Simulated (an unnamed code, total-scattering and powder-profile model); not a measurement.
# Local structure from G(r)

The sample is crystalline CdPbCl6. G(r) = 4πr[ρ(r) − ρ₀] is calculated in real space: each pair gives a Gaussian of variance (Ui + Uj)(1 − δ₂/r² + Qbroad²r²) and weight bi bj/⟨b⟩², damped by exp(−(Qdamp r)²/2) and cut at Qmax. Settings: X-ray weights (bi = Z), Uiso Pb 0.0055, Cd 0.0085, Cl 0.0095 Å², Qmax 25 Å⁻¹, Qdamp 0.03 Å⁻¹, Qbroad 0.01 Å⁻¹, δ₂ 2 Å², r up to 12.0 Å.

```text
 0.90  -0.45   1.00  -0.48   1.10  -0.54   1.20  -0.59
 1.30  -0.63   1.40  -0.69   1.50  -0.73   1.60  -0.79
 1.70  -0.83   1.80  -0.88   1.90  -0.94   2.00  -0.96
 2.10  -1.05   2.20  -1.05   2.30  -0.96   2.40   0.19
 2.50   3.06   2.60   4.19   2.70   1.74   2.80  -0.62
 2.90  -1.29   3.00  -1.48   3.10  -1.50   3.20  -1.55
 3.30  -1.51   3.40  -1.12   3.50  -0.26   3.60   0.60
 3.70   0.39   3.80  -0.61   3.90  -1.44   4.00  -1.86
 4.10  -1.93   4.20  -1.83   4.30  -1.14   4.40   0.25
 4.50   1.81   4.60   3.57   4.70   4.68   4.80   3.62
 4.90   1.25   5.00  -0.52   5.10  -1.32   5.20  -1.68
 5.30  -2.06   5.40  -2.42   5.50  -2.33   5.60  -1.43
 5.70   0.44   5.80   1.70   5.90   0.87   6.00  -0.11
 6.10   0.06   6.20   1.30   6.30   3.43   6.40   3.32
 6.50   0.19   6.60  -2.14   6.70  -1.90   6.80   0.54
 6.90   2.84   7.00   2.54   7.10   1.24   7.20   0.01
 7.30  -1.53   7.40  -2.26   7.50  -1.87   7.60  -0.86
 7.70   0.53   7.80   1.71   7.90   1.57   8.00  -0.27
 8.10  -2.00   8.20  -2.43   8.30  -2.24   8.40  -1.68
 8.50  -0.94   8.60  -0.05   8.70   0.93   8.80   0.80
 8.90  -0.59   9.00  -1.59   9.10  -1.05   9.20   0.82
 9.30   3.06   9.40   3.61   9.50   1.55   9.60  -0.72
 9.70  -1.76   9.80  -2.63   9.90  -3.21  10.00  -2.15
10.10   0.45  10.20   1.95  10.30   0.84  10.40  -0.43
10.50  -0.63  10.60  -0.49  10.70   0.27  10.80   1.07
10.90   1.26  11.00   1.08  11.10   0.66  11.20   1.73
11.30   4.15  11.40   3.94  11.50   1.41  11.60   0.51
11.70   0.65  11.80   0.02
```
(pairs of r in Å and G in Å⁻²)

**Question.** Assign the peaks at low r and give the coordination.

| maximum (Å) | G (Å⁻²) | heaviest pairs near it |
| --- | --- | --- |
| 2.58 | 4.3 | Pb–Cl 2.564 Å, 6 per Pb on average; Cd–Cl 2.616 Å, 6 per Cd on average |
| 3.63 | 0.7 | Cl–Cl 3.556 to 3.758 Å, 12 per Cl on average |

Weights bi bj/⟨b⟩² an atom pair: Pb–Pb 8.00, Pb–Cd 4.68, Pb–Cl 1.66, Cd–Cd 2.74, Cd–Cl 0.97, Cl–Cl 0.34.

Below the shortest distance G follows −4πρ₀r with ρ₀ = 0.0390 Å⁻³, a slope of -0.490 Å⁻³. The cut at Qmax adds ripples of period 2π/Qmax = 0.25 Å.

The structure:

Space group R-3 (no. 148), a = 6.3677 Å, c = 17.5242 Å.

| site | atom | x | y | z |
| --- | --- | --- | --- | --- |
| 3a | Pb | 0 | 0 | 0 |
| 3b | Cd | 1/3 | 2/3 | 1/6 |
| 18f | Cl | 0.9918 | 0.6650 | 0.0833 |

The structure is made up (other elements in a known structure type) and was relaxed with DFT (PBEsol) in that symmetry; it need not be stable.

The run (unnamed code, cell relaxation, PBEsol, CdPbCl6, 8 atoms, k-mesh 5×5×5, cutoff 420 eV) took 15 s on 4 threads of Intel Xeon at 2.60GHz (Ice Lake), shared host.

[Logs are printed without paths, hosts, clocks, repeated set-up lines and the standing remarks that a program may print on its own settings, such as how far it seeks lower states.]

[A formula made up here can match a known compound.]
